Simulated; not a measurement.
# Simulated STM of Ru(0001)-(√3×√3)R30°-Cs, fcc site, part 2 of 3

What would an STM show on Ru(0001)-(√3×√3)R30°-Cs, fcc site at several biases?

Plane-wave DFT, PBEsol, built-in PAW (the session's first sound run).

So far, work function, upper face (eV): step 2 (relaxation) 1.83.

## 3. Band densities for the images

This step: plane-wave DFT, PBEsol, built-in PAW; Tersoff-Hamann images.

In the Tersoff-Hamann model the current follows the density of the states between the Fermi level and the bias, at the tip's place. That density is a faint tail, so the mesh is dense, empty bands are added and converged tightly, and narrow windows give the spectrum.

File input.yaml:

```yaml
crystal:
  lattice:
    - [4.6765371804, 0.0, 0.0]
    - [2.3382685902, 4.05, 0.0]
    - [0.0, 0.0, 27.0742162612]
  atoms:
    - { symbol: Ru, position: [0.0, 0.3333333333, 0.3139518396] }
    - { symbol: Ru, position: [0.3333333333, 0.6666666667, 0.3139518396] }
    - { symbol: Ru, position: [0.6666666667, 0.0, 0.3139518396] }
    - { symbol: Ru, position: [1.7e-09, 0.0, 0.3929347353] }
    - { symbol: Ru, position: [0.3333333333, 0.3333333317, 0.3929347353] }
    - { symbol: Ru, position: [0.666666665, 0.6666666683, 0.3929347353] }
    - { symbol: Ru, position: [-0.0001246917, 0.333458025, 0.4709460336] }
    - { symbol: Ru, position: [0.3333333333, 0.666541975, 0.4709460336] }
    - { symbol: Ru, position: [0.6667913584, 0.0, 0.4709460336] }
    - { symbol: Ru, position: [-0.0042371423, 0.0, 0.5470061965] }
    - { symbol: Ru, position: [0.3333333333, 0.3375704756, 0.5470061965] }
    - { symbol: Ru, position: [0.670903809, 0.6624295244, 0.5470061965] }
    - { symbol: Cs, position: [0.3333333333, 1.0, 0.6597451268] }
kpoints:
  mp_grid: { grid: [18, 18, 1] }
hamiltonian:
  xc: pbesol
scf:
  occupations: { method: fermi_dirac, width: 0.05 }
  convergence: { dr2_threshold: 1.0e-09 }
  n_extra_bands: 26
efield:
  axis: 3
  dipole_correction: true
  ramp_position: 0.97
  ramp_width: 0.06
output:
  band_densities:
    - { e_range: [-0.2, 0] }
    - { e_range: [-0.7, 0] }
    - { e_range: [-1.5, 0] }
    - { e_range: [0, 0.2] }
    - { e_range: [0, 0.7] }
    - { e_range: [0, 1.5] }
    - { e_range: [-2.0, -1.8] }
    - { e_range: [-1.8, -1.6] }
    - { e_range: [-1.6, -1.4] }
    - { e_range: [-1.4, -1.2] }
    - { e_range: [-1.2, -1.0] }
    - { e_range: [-1.0, -0.8] }
    - { e_range: [-0.8, -0.6] }
    - { e_range: [-0.6, -0.4] }
    - { e_range: [-0.4, -0.2] }
    - { e_range: [0.2, 0.4] }
    - { e_range: [0.4, 0.6] }
    - { e_range: [0.6, 0.8] }
    - { e_range: [0.8, 1.0] }
    - { e_range: [1.0, 1.2] }
    - { e_range: [1.2, 1.4] }
    - { e_range: [1.4, 1.6] }
    - { e_range: [1.6, 1.8] }
    - { e_range: [1.8, 2.0] }
  band_residual_tolerance: 0.0001
  dos: { projected: true, e_range: [-5, 4] }
  write_potential: true
  write_density: true
  volumetric_format: npy
```

The run is started by

```bash
$ dft run input.yaml --threads 4 --pin off --max-ram 6144MiB --backend cpu --events-out ev --progress --plain --runs-dir out
```

Numbers of over 12 decimals in the logs are rounded to 6 here.

Log:

```text
[...]
Crystal: 13 atoms, lattice volume = 512.785 Å³
Basis set: ecut = 420 eV, 10021 PW (Γ)
Bands: 127, of which v1, the nominal top of the filled ones, is band 101 counted from 1 (100 counted from 0)
Symmetry: 6 space group operations
[...]
k-points: 37 of 324 (time reversal used)
[...]
SCF iter   1: F=—  HF=-75377.932460 eV  |F-HF|=—  |Δ(HF+E_count)|=         —  Δρ=1.26e-2  dr2=9.30e0  ethr=1.77e-3  p=0.339 e·Å  D=1.19e-1 V/Å  ΔV_dip=-3.23 eV  dr2_dipole=3.80e0  V_vac-E_F(+/−)=1.64/4.87 eV  ⟨swp⟩=8.2  Hψ=20838  notcnv=0  defer=70
[...]
SCF iter  14: F=-75377.752633 eV  HF=-75377.752633 eV  |F-HF|=4.51e-10  |Δ(HF+E_count)|=  8.15e-10  Δρ=2.03e-7  dr2=7.22e-10  ethr=1.00e-12  p=0.366 e·Å  D=1.29e-1 V/Å  ΔV_dip=-3.49 eV  dr2_dipole=8.02e-14  V_vac-E_F(+/−)=1.72/5.21 eV  ⟨swp⟩=17.3  Hψ=16855  notcnv=0
SCF 1 converged in 14 iterations: F = -75377.752633 eV  dr2 = 7.22e-10
[...]
NSCF: frozen V_eff on 37 k-points
efield: sawtooth ramp at fractional position 0.9700 (kept from the solve that this one continues, or follows in the run), width 0.0600; the density the first Hamiltonian is built on has a dipole p = 0.366 e·Å; the dipole correction subtracts the counter field D = 1.29e-1 V/Å, which shifts the + side's vacuum level by -3.49 eV against the − side's; the planar-averaged density in the ramp window peaks in size at 3.7e-6 e/Å³
[...]
SCF converged after 14 iterations
Free energy (F): -75377.752633 eV
[...]
Internal energy: -75377.624246 eV  (E = F + TS)
E sigma→0 (E₀):  -75377.688439 eV
Entropy (-TS):   -0.128387 eV (-9.876 meV/atom)
Fermi energy:    6.172470 eV
Dipole field:    D = 0.128990 V/Å  (p = 0.365535 e·Å, saw-weighted, corrected)
Work function:   Φ+ = 1.7215 eV   Φ− = 5.2139 eV
[...]
--- Band table (eV; the first three rows and the last of 37) ---
  k-point 0: bands = [... 97 lower, 5.4151, 5.5066, 5.5382, 6.3521, 6.3521, 6.4754, 6.6738, 6.6738, ... 22 higher]
  k-point 1: bands = [... 97 lower, 5.4053, 5.5092, 5.5439, 6.3336, 6.3502, 6.3938, 6.6490, 6.6660, ... 22 higher]
  k-point 2: bands = [... 97 lower, 5.3914, 5.5026, 5.5901, 6.1219, 6.3042, 6.3618, 6.5476, 6.6416, ... 22 higher]
  k-point 36: bands = [... 97 lower, 6.3693, 6.3693, 6.4319, 6.4678, 6.4678, 6.5431, 6.5736, 6.5736, ... 22 higher]
--- Band densities, each state counted as filled ---
  window                                       electrons  max residual (eV)  cut levels
  e_range: [-0.2, 0]                            2.592593             3.5e-6           0
  e_range: [-0.7, 0]                           10.234568             3.5e-6           0
  e_range: [-1.5, 0]                           21.117284             3.5e-6           0
  e_range: [0, 0.2]                             3.870370             5.0e-5           0
  e_range: [0, 0.7]                            10.425926             5.0e-5           0
  e_range: [0, 1.5]                            27.092593             4.8e-5           0
  e_range: [-2, -1.8]                           4.833333             1.9e-6           0
  e_range: [-1.8, -1.6]                         4.185185             2.1e-6           0
  e_range: [-1.6, -1.4]                         3.962963             2.0e-6           0
  e_range: [-1.4, -1.2]                         3.395062             2.1e-6           0
  e_range: [-1.2, -1]                           2.339506             2.3e-6           0
  e_range: [-1, -0.8]                           1.864198             2.2e-6           0
  e_range: [-0.8, -0.6]                         2.907407             2.5e-6           0
  e_range: [-0.6, -0.4]                         3.129630             2.2e-6           0
  e_range: [-0.4, -0.2]                         2.796296             2.4e-6           0
  e_range: [0.2, 0.4]                           2.370370             4.8e-5           0
  e_range: [0.4, 0.6]                           2.975309             3.9e-5           0
  e_range: [0.6, 0.8]                           2.728395             3.0e-5           0
  e_range: [0.8, 1]                             3.802469             3.4e-5           0
  e_range: [1, 1.2]                             4.061728             2.9e-5           0
  e_range: [1.2, 1.4]                           4.506173             3.4e-5           0
  e_range: [1.4, 1.6]                           4.703704             3.3e-5           0
  e_range: [1.6, 1.8]                           3.320988             4.3e-6           0
  e_range: [1.8, 2]                             2.246914             3.6e-6           0
```

It took 4.1 min on 4 threads of Arm Neoverse V1, shared host; peak memory 3.2 GiB; 16 min of CPU time.

Numbers from this step:

```
energy at zero smearing        : -75377.6884 eV
work function, upper face      : 1.722 eV
work function, lower face      : 5.214 eV
dipole along the normal        : 0.3655 e·Å
decay constant at -0.2 V       : 0.6123 Å⁻¹
decay constant at -0.7 V       : 0.6486 Å⁻¹
decay constant at -1.5 V       : 0.6593 Å⁻¹
step between the vacuum levels : -3.492 eV
```

Tip height over the top atom over a1 and a2. Constant current at the density 9.890e-04 e/Å^3, sample bias -0.7 V.

Values in Å, 16 rows by 16 columns:
```
2.44 2.51 2.59 2.66 2.71 2.73 2.74 2.73 2.69 2.64 2.57 2.49 2.42 2.37 2.36 2.38
2.39 2.46 2.53 2.60 2.66 2.70 2.72 2.71 2.69 2.64 2.58 2.51 2.44 2.38 2.35 2.35
2.35 2.40 2.47 2.54 2.60 2.65 2.67 2.68 2.66 2.63 2.58 2.52 2.44 2.38 2.34 2.33
2.32 2.35 2.40 2.46 2.52 2.58 2.61 2.62 2.62 2.60 2.56 2.50 2.44 2.38 2.34 2.31
2.30 2.32 2.35 2.40 2.45 2.50 2.54 2.56 2.56 2.55 2.52 2.48 2.43 2.38 2.34 2.31
2.31 2.31 2.33 2.35 2.39 2.43 2.46 2.48 2.49 2.49 2.47 2.44 2.41 2.37 2.34 2.32
2.33 2.33 2.33 2.34 2.36 2.38 2.40 2.41 2.42 2.42 2.42 2.40 2.38 2.37 2.35 2.34
2.37 2.37 2.37 2.36 2.36 2.36 2.36 2.36 2.37 2.37 2.37 2.36 2.36 2.36 2.36 2.36
2.41 2.42 2.42 2.42 2.40 2.38 2.37 2.35 2.34 2.33 2.33 2.33 2.34 2.36 2.38 2.40
2.46 2.48 2.49 2.49 2.47 2.44 2.41 2.37 2.34 2.32 2.31 2.31 2.33 2.35 2.39 2.43
2.50 2.54 2.56 2.56 2.55 2.52 2.48 2.43 2.38 2.34 2.31 2.30 2.32 2.35 2.40 2.45
2.52 2.58 2.61 2.62 2.62 2.60 2.56 2.50 2.44 2.38 2.34 2.31 2.32 2.35 2.40 2.46
2.54 2.60 2.65 2.67 2.68 2.66 2.63 2.58 2.52 2.44 2.38 2.34 2.33 2.35 2.40 2.47
2.53 2.60 2.66 2.70 2.72 2.71 2.69 2.64 2.58 2.51 2.44 2.38 2.35 2.35 2.39 2.46
2.51 2.59 2.66 2.71 2.73 2.74 2.73 2.69 2.64 2.57 2.49 2.42 2.37 2.36 2.38 2.44
2.48 2.56 2.63 2.69 2.73 2.75 2.75 2.72 2.67 2.61 2.54 2.46 2.40 2.37 2.37 2.41
```
Columns: a1 from 0 to 0.938; rows upwards: a2 from 0 to 0.938.

Tip height over the top atom over a1 and a2. Constant current at the density 1.689e-04 e/Å^3, sample bias -0.7 V.

Ten even steps from '_' (3.96 Å) to '@' (4.07 Å):
```
::--++##%%@@@@@@%%**++--::..__..
..::==**##%%@@%%%%##++--::..____
__..--==**########**++==::..____
____..--==++******++==--::..____
______..::--==++++====--::..____
________..::----------::....____
__________....::::::::......____
................................
::::::::......______________....
----------::....____________..::
--==++++====--::..__________..::
==++******++==--::..________..--
==**########**++==::..______..--
==**##%%@@%%%%##++--::..____..::
--++##%%@@@@@@%%**++--::..__..::
--==**%%@@@@@@@@##**==--........
```
Columns: a1 from 0 to 0.938; rows upwards: a2 from 0 to 0.938.

Tip height over the top atom over a1 and a2. Constant current at the density 2.105e-03 e/Å^3, sample bias -1.5 V.

Ten even steps from '0' (2.36 Å) to '9' (2.71 Å):
```
2457899987532101
1246789987542100
0134677876542100
0013456666532100
0001234554432100
0000122333321100
0000011122211100
1111111111111111
1222111000000011
2333321100000012
3455443210000012
4566665321000013
4677876542100013
4678998754210012
4578999875321012
3578999986421111
```
Columns: a1 from 0 to 0.938; rows upwards: a2 from 0 to 0.938.

Tip height over the top atom over a1 and a2. Constant current at the density 3.548e-04 e/Å^3, sample bias -1.5 V.

Ten even steps from '_' (3.972 Å) to '@' (4.053 Å):
```
::--++##%%@@@@@@%%**++--::..__..
..::==**##%%@@%%%%##++--::..____
__..::==++########**++--::..____
____..--==++******++==--::..____
______..::--========----::..____
________..::::------::::....____
__________....::::::........____
................................
::::::........______________....
::------::::....____________..::
--========----::..__________..::
==++******++==--::..________..--
==++########**++--::..______..::
==**##%%@@%%%%##++--::..____..::
--++##%%@@@@@@%%**++--::..__..::
--==**%%@@@@@@@@##**==--........
```
Columns: a1 from 0 to 0.938; rows upwards: a2 from 0 to 0.938.

Density over a1 and a2. Constant height 4 Å over the top atom, sample bias -0.2 V.

Values in units of 1e-5 e/Å³, 16 rows by 16 columns:
```
8.3 8.4 8.4 8.5 8.5 8.5 8.5 8.5 8.5 8.5 8.4 8.4 8.3 8.3 8.3 8.3
8.3 8.3 8.4 8.4 8.5 8.5 8.5 8.5 8.5 8.5 8.4 8.4 8.4 8.3 8.3 8.3
8.3 8.3 8.4 8.4 8.4 8.5 8.5 8.5 8.5 8.4 8.4 8.4 8.3 8.3 8.3 8.3
8.3 8.3 8.3 8.4 8.4 8.4 8.5 8.5 8.4 8.4 8.4 8.4 8.3 8.3 8.3 8.3
8.3 8.3 8.3 8.3 8.4 8.4 8.4 8.4 8.4 8.4 8.4 8.3 8.3 8.3 8.3 8.3
8.3 8.3 8.3 8.3 8.3 8.4 8.4 8.4 8.4 8.4 8.3 8.3 8.3 8.3 8.3 8.3
8.3 8.3 8.3 8.3 8.3 8.3 8.3 8.3 8.3 8.3 8.3 8.3 8.3 8.3 8.3 8.3
8.3 8.3 8.3 8.3 8.3 8.3 8.3 8.3 8.3 8.3 8.3 8.3 8.3 8.3 8.3 8.3
8.3 8.3 8.3 8.3 8.3 8.3 8.3 8.3 8.3 8.3 8.3 8.3 8.3 8.3 8.3 8.3
8.4 8.4 8.4 8.4 8.3 8.3 8.3 8.3 8.3 8.3 8.3 8.3 8.3 8.3 8.3 8.4
8.4 8.4 8.4 8.4 8.4 8.4 8.3 8.3 8.3 8.3 8.3 8.3 8.3 8.3 8.3 8.4
8.4 8.4 8.5 8.5 8.4 8.4 8.4 8.4 8.3 8.3 8.3 8.3 8.3 8.3 8.3 8.4
8.4 8.4 8.5 8.5 8.5 8.5 8.4 8.4 8.4 8.3 8.3 8.3 8.3 8.3 8.3 8.4
8.4 8.4 8.5 8.5 8.5 8.5 8.5 8.5 8.4 8.4 8.4 8.3 8.3 8.3 8.3 8.3
8.4 8.4 8.5 8.5 8.5 8.5 8.5 8.5 8.5 8.4 8.4 8.3 8.3 8.3 8.3 8.3
8.3 8.4 8.5 8.5 8.5 8.6 8.6 8.5 8.5 8.5 8.4 8.4 8.3 8.3 8.3 8.3
```
Columns: a1 from 0 to 0.938; rows upwards: a2 from 0 to 0.938.

Table of local density of states 4 A over the top atom by energy, zero at the Fermi level; values in e/(Å³ eV):

```tsv
energy (eV)	mean over the cell	over Cs (atom 13)
-1.90	6.5e-5	7.8e-5
-1.70	1.5e-5	2.4e-5
-1.50	2.1e-5	2.8e-5
-1.30	4.6e-5	5.7e-5
-1.10	1.0e-4	1.3e-4
-0.90	1.3e-4	1.4e-4
-0.70	6.9e-4	7.1e-4
-0.50	2.0e-4	2.3e-4
-0.30	1.7e-4	2.0e-4
-0.10	4.2e-4	4.3e-4
0.10	0.00428	0.00410
0.30	0.00277	0.00265
0.50	0.00515	0.00489
0.70	0.00524	0.00486
0.90	0.00544	0.00472
1.10	0.00358	0.00327
1.30	0.00708	0.00637
1.50	0.00970	0.00728
1.70	0.00682	0.00678
1.90	0.00929	0.00754
```

States from -1.5 to 0 eV. The planar mean of the window's density by height over the top atom:

```tsv
height over the top atom (Å)	planar mean of the window's density (e/Å³)
1.50	0.00467
1.75	0.00399
2.00	0.00331
2.25	0.00267
2.50	0.00210
2.75	0.00163
3.00	0.00124
3.25	9.2e-4
3.50	6.8e-4
3.75	4.9e-4
4.00	3.5e-4
4.25	2.5e-4
4.50	1.8e-4
4.75	1.3e-4
5.00	9.0e-5
5.25	6.3e-5
5.50	4.4e-5
5.75	3.1e-5
6.00	2.1e-5
6.25	1.5e-5
6.50	1.0e-5
6.75	6.9e-6
7.00	4.7e-6
7.25	3.2e-6
```

Projected DOS per atom over height of the atomic layer and energy from the Fermi level. Layers: Ru3 Ru3 Ru3 Ru3 Cs from below.

Ten even steps from '_' (0.01 states/eV) to '@' (2.56 states/eV), each cell a mean:
```
__________
__________
__________
........__
........__
--====--__
++####++::
**++++++--
==----==::
**----++..
**----++__
++::::==..
++----==__
##++==**__
@@++**@@__
++====##__
******##__
--------__
======--__
==++====__
++**++++__
==----==__
```
Columns: height of the atomic layer (Å) from 8.5 to 17.9 (not evenly spaced); rows upwards: energy from the Fermi level (eV) from -4.97 to 3.92.

Band density in the ca plane at fractional y = 0.000, with atoms of Ru and Cs within 0.2 Å of it.

Ten steps, logarithmic in the rise over the least value, from '0' (0.00 Å⁻³) to '9' (0.12 Å⁻³), each cell a mean:
```
33335788753233148998764321000110000000000000
65533467644565335687543221000010000000000000
88852244335777643454433211000110000000000000
99973122136888753333332211001111000000000000
99973122236788743333333210011111000000000000
77752233234677533333333211222111100000000000
44432222222343322333333212222211100000000000
33221111100112222333332111001111100000000000
33321222111122222333332111111111100000000000
43322455432222224565543211222111100000000000
33334687642232136887654321111111000000000000
33236888862122148998864321001111000000000000
```
Columns run along c (16.0 Å, from fractional 0.31 to 0.90 of the cell), rows up along a (4.7 Å). Atoms in or near the plane, at fractional coordinates: Ru at (0.31, 0.67), Ru at (0.39, 0.00), Ru at (0.47, 0.67), Ru at (0.55, 0.00), Cs at (0.66, 0.33).

Band density in the ca plane at fractional y = 0.000, with atoms of Ru and Cs within 0.2 Å of it.

Values in Å⁻³, 7 rows by 16 columns, each cell a mean:
```
0.04 0.04 0.17 0.06 0.03 0.03 0.25 0.12 0.02 0.00 0.00 0.00 0.00 0.00 0.00 0.00
0.28 0.05 0.03 0.04 0.17 0.05 0.04 0.03 0.01 0.00 0.00 0.00 0.00 0.00 0.00 0.00
0.39 0.07 0.01 0.03 0.21 0.08 0.02 0.02 0.01 0.00 0.00 0.00 0.00 0.00 0.00 0.00
0.10 0.03 0.01 0.01 0.06 0.03 0.02 0.02 0.01 0.01 0.01 0.00 0.00 0.00 0.00 0.00
0.02 0.01 0.01 0.00 0.01 0.01 0.02 0.02 0.01 0.00 0.00 0.00 0.00 0.00 0.00 0.00
0.02 0.02 0.06 0.02 0.01 0.02 0.08 0.04 0.01 0.01 0.01 0.00 0.00 0.00 0.00 0.00
0.02 0.05 0.22 0.06 0.01 0.03 0.31 0.13 0.02 0.00 0.00 0.00 0.00 0.00 0.00 0.00
```
Columns run along c (16.0 Å, from fractional 0.31 to 0.90 of the cell), rows up along a (4.7 Å). Atoms in or near the plane, at fractional coordinates: Ru at (0.31, 0.67), Ru at (0.39, 0.00), Ru at (0.47, 0.67), Ru at (0.55, 0.00), Cs at (0.66, 0.33).

Band density in the ca plane at fractional y = 0.000, with atoms of Ru and Cs within 0.2 Å of it.

Ten steps, logarithmic in the rise over the least value, from '0' (0.00 × 1e-1 Å⁻³) to '9' (9.41 × 1e-1 Å⁻³), each cell a mean:
```
44335788753232247998753221000000000000000000
66544577644455445777543211100000000000000000
88863344345787643454433211100000000000000000
99963222236888753333332211000000000000000000
99963222235788743333332210001100000000000000
77753333334676533344332101111110000000000000
55432233323444323344432112211111000000000000
43321233222333222333332112101111000000000000
44322233322333223344432112111111000000000000
44333466433333234665443111221111000000000000
44334688653333246887653210111110000000000000
33335788753222247998754211000000000000000000
```
Columns run along c (16.0 Å, from fractional 0.31 to 0.90 of the cell), rows up along a (4.7 Å). Atoms in or near the plane, at fractional coordinates: Ru at (0.31, 0.67), Ru at (0.39, 0.00), Ru at (0.47, 0.67), Ru at (0.55, 0.00), Cs at (0.66, 0.33).

By hand: a state at energy E under a flat barrier decays with κ = 0.512 √(barrier in eV) Å⁻¹. For the window at -0.2 V the mean barrier is 1.72 − (-0.10) = 1.82 eV, so κ = 0.69 Å⁻¹ for states at the zone centre; the fit gives 0.61 Å⁻¹. It is smaller, as where the barrier has not reached its full height so near the surface.

Over the biases and setpoints the corrugation runs from 0.026 to 0.45 Å.

(Part 2 of 3 ends here.)

[Logs are printed without paths, hosts, clocks, repeated set-up lines and the standing remarks that a program may print on its own settings, such as how far it seeks lower states.]

[Hosts, paths, dates, database ids (printed as entryN), source tags and the programs' standing remarks are cut or masked in the printed files.]
